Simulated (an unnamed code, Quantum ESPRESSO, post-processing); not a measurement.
Computed results, one entry a study.

## Na chain with one atom pushed 0.5 Å aside at constant bond length: ballistic transmission

The cell holds 13 atoms: 13 Na. Its edges and angles: a = 7.500 Å, b = 7.500 Å, c = 42.824 Å, α = 90.0°, β = 90.0°, γ = 90.0°. Regions: left lead, 6 atoms (6 Na); channel, 1 atom (1 Na); right lead, 6 atoms (6 Na). Vacuum lies along a and b. The structure is stacked along c, and the current runs across the ab planes.

| Quantity | Value |
| --- | --- |
| method | plane-wave DFT, PBE, GBRV ultrasoft pseudopotentials (and 3 further levels or steps) |
| program | Quantum ESPRESSO 7.5, the unnamed code and post-processing |
| settings of one run | cutoff 34 Ry, smearing, Marzari-Vanderbilt smearing, smearing width 0.01 Ry, SCF threshold 1.00e-7 Ry, gbrv-pbe-1.5 potentials, 1×1×3 k-mesh, mpi ranks 4, pools 1, omp threads 1 |
| notes | The geometry is as built, not relaxed, and the leads are short. |
| conductance from T at the Fermi level, a cell (G₀ = 2e²/h) | 0.998 G₀ |
| lead channels per spin | 1.00 |
| the same conductance by the unnamed code | 1.000 G₀ |

The junction conducts 0.998 G₀ a cell at the Fermi level (PBE, GBRV ultrasoft). At the Fermi level the junction passes 100 % of what the leads offer, nearly all.

Wall times in the study that this comes from, which may hold more runs than are used here (PBE, Na, 13 atoms), on shared hosts:

| program | run | k-mesh | cutoff | hardware | wall time |
| --- | --- | --- | --- | --- | --- |
| unnamed code | SCF and transmission | 1×1×4 | 420 eV | 4 threads of Arm Neoverse V2 | 32 s |

Each time is that of one step. Some steps read the files of earlier runs, which need not all be listed here.

[Hosts, paths, dates, database ids (printed as entryN), source tags and the programs' standing remarks are cut or masked in the printed files.]

[Maps of the electrostatic potential energy from the unnamed code leave out the sawtooth potential of an applied field or a dipole correction, so their vacuum need not be flat; planar profiles and work functions include it.]
